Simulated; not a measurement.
# ZrGeTe3 (built on the sites of a database entry of ZrPbO3): a soft mode frozen in, part 2 of 3

Wanted: the energy along a soft mode of ZrGeTe3 (built on the sites of a database entry of ZrPbO3) and the structure at the end.

DFT PBEsol, scalar-relativistic, plane waves, PAW.

So far, highest frequency on the path or at a solved wavevector (cm⁻¹): step 2 (the dispersion) 222. Also lowest frequency on the path (cm⁻¹): step 2 -122.

The structure was built from a prototype and need not be the compound's stable phase.

## (6) Relaxing from the distorted cell

Starting from the lowest point found, all atoms and the cell are let go, so that strain and other modes of the same symmetry can join in.

input.yaml reads:

```yaml
crystal:
  lattice:
    - [5.4945053089, 0.0, 0.0]
    - [0.0, 5.4945053089, 0.0]
    - [0.0, 0.0, 5.4945053089]
  atoms:
    - { symbol: Zr, position: [-0.0055128541, 0.0055128541, 0.0055128541] }
    - { symbol: Ge, position: [0.4369533485, 0.5630466515, 0.5630466515] }
    - { symbol: Te, position: [0.5018683297, -0.018979518, -0.018979518] }
    - { symbol: Te, position: [0.018979518, -0.018979518, 0.4981316703] }
    - { symbol: Te, position: [0.018979518, 0.4981316703, -0.018979518] }
kpoints:
  mp_grid: { grid: [6, 6, 6] }
hamiltonian:
  xc: pbesol
scf:
  occupations: { method: methfessel_paxton, width: 0.15 }
output:
  forces: true
  stress: true
  eigenvalues: true
  write_density: true
  write_potential: true
  elf: true
  volumetric_format: npy
relax:
  adjacent_minimum: "off"
  f_tol: 0.002
  max_steps: 120
  cell: { stress_tol: 0.03 }
```

On the command line:

```bash
$ dft run input.yaml --threads 8 --pin off --max-ram 14336MiB --backend cpu --events-out ev --progress --plain --runs-dir out
```

Numbers of over 12 decimals in the logs are rounded to 6 here.

Output:

```text
[...]
Crystal: 5 atoms, lattice volume = 165.877 Å³
Basis set: ecut = 420 eV, 3239 PW (Γ), exchange–correlation on 80×80×80 points (8 copies of the dense FFT grid, shifted against one another)
Bands: 45, of which v1, the nominal top of the filled ones, is band 37 counted from 1 (36 counted from 0)
Symmetry: 6 space group operations
[...]
k-points: 32 of 216 (time reversal used)
[...]
SCF iter   1: F=—  HF=-29086.670286 eV  |F-HF|=—  |Δ(HF+E_count)|=         —  Δρ=2.69e-3  dr2=1.16e-2  ethr=1.77e-3  ⟨swp⟩=7.2  Hψ=5912  notcnv=0
[...]
SCF iter   7: F=-29086.667859 eV  HF=-29086.667859 eV  |F-HF|=1.23e-8  |Δ(HF+E_count)|=   5.44e-8  S|Δr|=    0.00e0  Δρ=3.28e-6  dr2=2.93e-8  ethr=1.35e-10  ⟨swp⟩=14.4  Hψ=10212  notcnv=0
SCF 1 converged in 7 iterations: F = -29086.667859 eV  dr2 = 2.93e-8
[...]
relax step   1: F+E_penalty+E_count = -29086.66785893 eV  Δ(F+E_penalty+E_count) = +0.000e0 eV  max|allowed force component| = 1.091e0 eV/Å  Δτ_max = 0.0000 Å  P = +0.594 GPa  Ω = 165.877 Å³  (7 SCF iters, dr2 threshold 1.00e-7 eV, accepted)
Crystal: 5 atoms, lattice volume = 168.609 Å³
Basis set: ecut = 420 eV, 3287 PW (Γ), exchange–correlation on 80×80×80 points (8 copies of the dense FFT grid, shifted against one another)
[...]
SCF iter   7: F=-29087.240615 eV  HF=-29087.240615 eV  |F-HF|=1.36e-8  |Δ(HF+E_count)|=   3.17e-7  S|Δr|=    0.00e0  Δρ=5.62e-6  dr2=4.83e-8  ethr=6.76e-10  ⟨swp⟩=14.1  Hψ=10781  notcnv=0
SCF 2 converged in 7 iterations: F = -29087.240615 eV  dr2 = 4.83e-8
relax step   2: F+E_penalty+E_count = -29087.24061477 eV  Δ(F+E_penalty+E_count) = -5.728e-1 eV  max|allowed force component| = 1.156e0 eV/Å  Δτ_max = 0.1949 Å  P = +0.442 GPa  Ω = 168.609 Å³  energy of the carried Pulay correction = -3.934e-4 eV  (7 SCF iters, dr2 threshold 5.00e-7 eV, accepted)
Crystal: 5 atoms, lattice volume = 172.329 Å³
Basis set: ecut = 420 eV, 3389 PW (Γ), exchange–correlation on 80×80×80 points (8 copies of the dense FFT grid, shifted against one another)
[...]
SCF iter   7: F=-29087.722792 eV  HF=-29087.722792 eV  |F-HF|=1.85e-8  |Δ(HF+E_count)|=   2.99e-7  S|Δr|=    0.00e0  Δρ=5.80e-6  dr2=5.87e-8  ethr=6.76e-10  ⟨swp⟩=13.9  Hψ=11050  notcnv=0
SCF 3 converged in 7 iterations: F = -29087.722792 eV  dr2 = 5.87e-8
relax step   3: F+E_penalty+E_count = -29087.72279164 eV  Δ(F+E_penalty+E_count) = -4.822e-1 eV  max|allowed force component| = 8.455e-1 eV/Å  Δτ_max = 0.1948 Å  P = +0.352 GPa  Ω = 172.329 Å³  energy of the carried Pulay correction = -9.187e-4 eV  (7 SCF iters, dr2 threshold 5.00e-7 eV, accepted)
[... from here on, the SCF cycles and remarks between the steps are left out ...]
relax step   4: F+E_penalty+E_count = -29087.96150652 eV  Δ(F+E_penalty+E_count) = -2.387e-1 eV  max|allowed force component| = 2.019e-1 eV/Å  Δτ_max = 0.1949 Å  P = +1.330 GPa  Ω = 174.357 Å³  energy of the carried Pulay correction = -1.200e-3 eV  (6 SCF iters, dr2 threshold 5.00e-7 eV, accepted)
relax step   5: F+E_penalty+E_count = -29088.05880309 eV  Δ(F+E_penalty+E_count) = -9.730e-2 eV  max|allowed force component| = 3.816e-1 eV/Å  Δτ_max = 0.1950 Å  P = -0.612 GPa  Ω = 183.877 Å³  energy of the carried Pulay correction = -2.479e-3 eV  (7 SCF iters, dr2 threshold 5.00e-7 eV, accepted)
relax step   6: F+E_penalty+E_count = -29088.12779256 eV  Δ(F+E_penalty+E_count) = -6.899e-2 eV  max|allowed force component| = 2.517e-1 eV/Å  Δτ_max = 0.0749 Å  P = -0.277 GPa  Ω = 183.390 Å³  energy of the carried Pulay correction = -2.415e-3 eV  (7 SCF iters, dr2 threshold 5.00e-7 eV, accepted)
relax step   7: F+E_penalty+E_count = -29088.12022788 eV  Δ(F+E_penalty+E_count) = +7.565e-3 eV  max|allowed force component| = 3.785e-1 eV/Å  Δτ_max = 0.1679 Å  P = +0.233 GPa  Ω = 180.768 Å³  energy of the carried Pulay correction = -2.069e-3 eV  (7 SCF iters, dr2 threshold 5.00e-7 eV, rejected (line search))
relax step   8: F+E_penalty+E_count = -29088.16218877 eV  Δ(F+E_penalty+E_count) = -3.440e-2 eV  max|allowed force component| = 4.996e-2 eV/Å  Δτ_max = 0.0567 Å  P = -0.110 GPa  Ω = 182.002 Å³  energy of the carried Pulay correction = -2.232e-3 eV  (13 SCF iters, accepted)
relax step   9: F+E_penalty+E_count = -29088.16311388 eV  Δ(F+E_penalty+E_count) = -9.251e-4 eV  max|allowed force component| = 3.175e-3 eV/Å  Δτ_max = 0.0117 Å  P = -0.001 GPa  Ω = 181.482 Å³  energy of the carried Pulay correction = -2.164e-3 eV  (6 SCF iters, dr2 threshold 1.56e-7 eV, accepted)
relax step  10: F+E_penalty+E_count = -29088.16313648 eV  Δ(F+E_penalty+E_count) = -2.260e-5 eV  max|allowed force component| = 1.438e-3 eV/Å  Δτ_max = 0.0024 Å  P = +0.001 GPa  Ω = 181.452 Å³  energy of the carried Pulay correction = -2.160e-3 eV  (8 SCF iters, dr2 threshold 6.30e-10 eV, accepted)
[...]
SCF iter  10: F=-29088.165884 eV  HF=-29088.165884 eV  |F-HF|=1.09e-11  |Δ(HF+E_count)|=  7.64e-11  S|Δr|=    0.00e0  Δρ=2.33e-8  dr2=1.40e-12  ethr=1.00e-12  ⟨swp⟩=6.1  Hψ=5992  notcnv=0
SCF 11 converged in 10 iterations: F = -29088.165884 eV  dr2 = 1.40e-12
relax step  11: F+E_penalty+E_count = -29088.16588382 eV  Δ(F+E_penalty+E_count) = -2.747e-3 eV  max|allowed force component| = 1.504e-3 eV/Å  Δτ_max = 0.0000 Å  P = +0.011 GPa  Ω = 181.452 Å³  stress off target by 2.86e-2 GPa  SCF on the basis re-selected at this cell (its energy is not comparable with the rows above)  (10 SCF iters)
basis re-selected at this cell: Δ(F+E_penalty+E_count) = -2.747e-3 eV, ΔP = +0.010 GPa vs the last step (what re-selecting the basis moved, of the pressure what is left beyond the Pulay correction that the steps carried, after the strain that the cell walked since its last selection, with what the two solves' SCF thresholds leave and, on support functions, any second-order correction that the steps lacked; it is no m [...]
SCF converged after 10 iterations
[...]
Free energy (F): -29088.165884 eV
[...]
Internal energy: -29088.168669 eV  (E = F + TS)
E sigma→0 (E₀):  -29088.166580 eV
Entropy (-TS):   0.002785 eV (0.557 meV/atom)
Fermi energy:    6.528062 eV
[...]
--- Forces (eV/Å), atoms counted from 1 ---
  atom   1  Zr     0.00038014    -0.00038014    -0.00038014
  atom   2  Ge    -0.00045099     0.00045099     0.00045099
  atom   3  Te    -0.00150428    -0.00078771    -0.00078771
  atom   4  Te     0.00078771    -0.00078771     0.00150428
  atom   5  Te     0.00078771     0.00150428    -0.00078771
  max |Σ_I F_I| component: 2.81e-7 eV/Å
--- Stress (GPa, compression-positive) ---
        0.011367      -0.008639      -0.008639
       -0.008639       0.011367       0.008639
       -0.008639       0.008639       0.011367
  P = ⅓ Tr σ = 0.0114 GPa (0.114 kbar)
--- Band table (eV; the first three rows and the last of 32) ---
  k-point 0: bands = [... 33 lower, 5.7674, 5.9596, 6.1696, 6.1696, 6.2816, 6.5952, 6.5952, 8.0446, ... 4 higher]
  k-point 1: bands = [... 33 lower, 5.4176, 5.5957, 5.7853, 6.0504, 6.3771, 6.8723, 7.3092, 8.0931, ... 4 higher]
  k-point 2: bands = [... 33 lower, 4.7309, 5.2700, 5.7754, 6.0317, 6.4363, 7.4132, 8.0864, 8.1884, ... 4 higher]
  k-point 31: bands = [... 33 lower, 4.1189, 5.9313, 5.9313, 6.9968, 8.2000, 8.2000, 8.4398, 8.5009, ... 4 higher]
--- Relaxed structure (10 steps of the walk, 9 accepted, 1 SCFs on fresh bases) ---
  F+E_penalty+E_count = -29088.16588382 eV   max|allowed force component| = 1.504e-3 eV/Å   (the final SCF, on the basis selected at the relaxed cell)
  cell:  # Å, volume = 181.4516 Å³
    - [5.664884, -0.142574, -0.142574]
    - [-0.142574, 5.664884, 0.142574]
    - [-0.142574, 0.142574, 5.664884]
  atoms:
    - { symbol: Zr, position: [0.032488, -0.032488, -0.032488] }
    - { symbol: Ge, position: [0.347289, 0.652711, 0.652711] }
    - { symbol: Te, position: [0.530411, -0.030540, -0.030540] }
    - { symbol: Te, position: [0.030540, -0.030540, 0.469589] }
    - { symbol: Te, position: [0.030540, 0.469589, -0.030540] }
```

Run time: 44 s. Hardware: 8 threads of Arm Neoverse V2, shared host; peak memory 0.75 GiB.

Step by step:

| step | energy less that of the first step (eV) | largest force component (eV/Å) | pressure (GPa) | volume (Å³) |
| --- | --- | --- | --- | --- |
| 1 | 0.0000 | 1.0911 | 0.59 | 165.88 |
| 2 | -0.5728 | 1.1561 | 0.44 | 168.61 |
| 3 | -1.0549 | 0.8455 | 0.35 | 172.33 |
| 4 | -1.2936 | 0.2019 | 1.33 | 174.36 |
| 5 | -1.3909 | 0.3816 | -0.61 | 183.88 |
| 6 | -1.4599 | 0.2517 | -0.28 | 183.39 |
| 7 | -1.4524 | 0.3785 | 0.23 | 180.77 |
| 8 | -1.4943 | 0.0500 | -0.11 | 182.00 |
| 9 | -1.4953 | 0.0032 | 0.00 | 181.48 |
| 10 | -1.4953 | 0.0014 | 0.00 | 181.45 |
| 11* | -1.4980 | 0.0015 | 0.01 | 181.45 |

Relaxation steps marked * repeat the geometry before them on a plane-wave basis chosen anew for their cell, so energy and pressure can jump there. Relaxation step 7 was tried and not accepted.

The run keeps the 6 symmetry operations that it works with, so distortions that break them were not tested.

| conventional cell, symmetrised | before | after | change |
| --- | --- | --- | --- |
| a (Å) | 7.770 | 7.810 | +0.5 % |
| b (Å) | 7.770 | 7.810 | +0.5 % |
| c (Å) | 9.517 | 10.306 | +8.3 % |
| volume (Å³/atom) | 33.18 | 36.29 | +9.4 % |

The atoms that moved most (Å, as changes of fractional coordinates times the final cell):

| atom | dx | dy | dz | length |
| --- | --- | --- | --- | --- |
| Ge2 | -0.534 | 0.534 | 0.534 | 0.924 |
| Zr1 | 0.226 | -0.226 | -0.226 | 0.392 |
| Te3 | 0.165 | -0.071 | -0.071 | 0.193 |
| Te4 | 0.071 | -0.071 | -0.165 | 0.193 |
| Te5 | 0.071 | -0.165 | -0.071 | 0.193 |

The relaxed structure:

```xyz
5
Lattice="5.6649 -0.1426 -0.1426 -0.1426 5.6649 0.1426 -0.1426 0.1426 5.6649" Properties=species:S:1:pos:R:3 pbc="T T T"
Zr    0.1933   -0.1933   -0.1933
Ge    1.7812    3.7411    3.7411
Te    3.0134   -0.2530   -0.2530
Te    0.1104   -0.1104    2.6515
Te    0.1104    2.6515   -0.1104
```

Numbers from this step:

```yaml
pressure: 0.01137 GPa
volume_per_atom: 36.29 Å³
```

ELF in the ac plane at fractional y = 0.968, with atoms of Zr and Te within 0.2 Å of it. It is the smooth field of the valence electrons, not physical close to the nuclei.

Ten even steps from '0' (0.01) to '9' (0.78), each cell a mean:
```
2595475100377389
8983376312586269
8731366555785126
3322246777763222
6664323566522467
7676421222113798
3356631000016875
0036741000037862
0036741000037851
1257730000026863
6678620011014776
8886312565312578
4432247888753344
5521378777785213
9973387533687238
5795486200377379
```
Columns run along a (5.7 Å), rows up along c (5.7 Å). Atoms in or near the plane, at fractional coordinates: Zr at (0.03, 0.97), Te at (0.53, 0.97), Te at (0.03, 0.47).

Valence density in the ac plane at fractional y = 0.968, with atoms of Zr and Te within 0.2 Å of it. It is the smooth field of the valence electrons, not physical close to the nuclei.

Values in e/Å³, 16 rows by 16 columns, each cell a mean:
```
 3  4  3  1  0  1  2  8 15 12  4  1  0  0  1  4
 4  3  2  0  0  0  1  4  7  5  2  1  0  0  1  3
 2  1  1  0  0  0  0  1  1  1  1  0  0  0  0  1
 0  0  0  0  0  0  0  0  0  0  0  0  0  0  0  0
 0  0  0  0  0  0  0  0  0  0  0  0  0  0  0  0
 1  1  0  0  0  0  0  0  0  0  0  0  0  0  0  1
 4  3  1  0  0  0  0  0  0  0  0  0  0  0  1  2
12 10  3  1  0  0  0  0  0  0  0  0  0  0  1  6
15 12  4  1  0  0  0  0  0  0  0  0  0  0  1  7
 8  5  2  0  0  0  0  0  0  0  0  0  0  0  1  4
 1  1  1  0  0  0  0  0  0  0  0  0  0  0  0  1
 1  0  0  0  0  0  0  0  0  0  0  0  0  0  0  0
 0  0  0  0  0  0  0  0  0  0  0  0  0  0  0  0
 1  1  0  0  0  0  0  1  1  1  0  0  0  0  0  0
 3  2  1  0  0  0  1  2  4  3  1  0  0  0  1  2
 4  4  3  1  0  0  1  6 12 10  3  1  0  0  1  3
```
Columns run along a (5.7 Å), rows up along c (5.7 Å). Atoms in or near the plane, at fractional coordinates: Zr at (0.03, 0.97), Te at (0.53, 0.97), Te at (0.03, 0.47).

Electrostatic potential energy in the ac plane at fractional y = 0.968, with atoms of Zr and Te within 0.2 Å of it. With pseudopotentials it is smooth inside the atoms' cores, unlike the true potential.

Ten even steps from '_' (-52 eV) to '@' (49 eV), each cell a mean:
```
______--++====%%@@@@++==++==::__
____::==++++==++##**====++++--__
::--==++++++==========++++++==--
====++++++++++++++++++++++++++++
++++++++++**++++++++******++++++
======++++****************++++==
++++====++****************++====
@@@@++==++**************++++==##
@@@@++==++**************++++==%%
%%**====++**************++++==++
==--==++++****************++==--
==++++++******************++++++
++++++++++**++++++++++++**++++++
======++++++++========++++++++==
__..--==++++====++++====++++==::
____..==++++==##@@@@++==++++--__
```
Columns run along a (5.7 Å; values clipped at the 3rd and 97th percentile), rows up along c (5.7 Å). Atoms in or near the plane, at fractional coordinates: Zr at (0.03, 0.97), Te at (0.53, 0.97), Te at (0.03, 0.47).

The distorted start has space group R3m; the relaxation ends in R3m.

## (7) The new phase in its own primitive cell

The relaxed structure is symmetrised, reduced to its primitive cell and relaxed tightly, as its phonons need.

input.yaml reads:

```yaml
crystal:
  lattice:
    - [3.9048628524, 2.254473619, 3.435252838]
    - [-3.9048628524, 2.254473619, 3.435252838]
    - [0.0, -4.5089472379, 3.435252838]
  atoms:
    - { symbol: Zr, position: [0.0324877575, 0.0324877575, 0.0324877575] }
    - { symbol: Ge, position: [0.3472891674, 0.3472891674, 0.3472891674] }
    - { symbol: Te, position: [0.0305399977, 0.0305399977, 0.5304109398] }
    - { symbol: Te, position: [0.0305399977, 0.5304109398, 0.0305399977] }
    - { symbol: Te, position: [0.5304109398, 0.0305399977, 0.0305399977] }
kpoints:
  mp_grid: { grid: [6, 6, 6] }
hamiltonian:
  xc: pbesol
scf:
  occupations: { method: methfessel_paxton, width: 0.15 }
output:
  forces: true
  stress: true
  eigenvalues: true
relax:
  adjacent_minimum: "off"
  f_tol: 0.001
  max_steps: 60
  cell: { stress_tol: 0.01 }
```

Output:

```text
[...]
Crystal: 5 atoms, lattice volume = 181.452 Å³
Basis set: ecut = 420 eV, 3551 PW (Γ), exchange–correlation on 80×80×80 points (8 copies of the dense FFT grid, shifted against one another)
Bands: 45, of which v1, the nominal top of the filled ones, is band 37 counted from 1 (36 counted from 0)
Symmetry: 6 space group operations
[...]
k-points: 32 of 216 (time reversal used)
[...]
cell:  # Å, volume = 181.5316 Å³
    - [3.904356, 2.254181, 3.437658]
    - [-3.904356, 2.254181, 3.437658]
    - [0, -4.508362, 3.437658]
  atoms:
    - { symbol: Zr, position: [0.032528, 0.032528, 0.032528] }
    - { symbol: Ge, position: [0.347186, 0.347186, 0.347186] }
    - { symbol: Te, position: [0.030558, 0.030558, 0.530439] }
    - { symbol: Te, position: [0.030558, 0.530439, 0.030558] }
    - { symbol: Te, position: [0.530439, 0.030558, 0.030558] }
[key lines of the parts left out:]
SCF converged after 8 iterations
Free energy (F): -29088.165894 eV
Fermi energy:    6.523492 eV
P = ⅓ Tr σ = -0.0023 GPa (-0.023 kbar)
```

Elapsed: 15 s, on 8 threads; peak memory 0.77 GiB.

Little changed from the start: no atom moved by 0.005 Å and no cell edge by 0.1 %.

This step gave:

| Property | Result |
| --- | --- |
| pressure | -0.002292 GPa |
| volume per atom | 36.31 Å³ |

The largest force component left is 0.43 meV/Å and the pressure is -0.002 GPa, within the tolerances set. The cell now holds 36.31 Å³/atom.

(Continued in part 3 of 3.)

[Logs are printed without paths, hosts, clocks, repeated set-up lines and the standing remarks that a program may print on its own settings, such as how far it seeks lower states.]

[Hosts, paths, dates, database ids (printed as entryN), source tags and the programs' standing remarks are cut or masked in the printed files.]
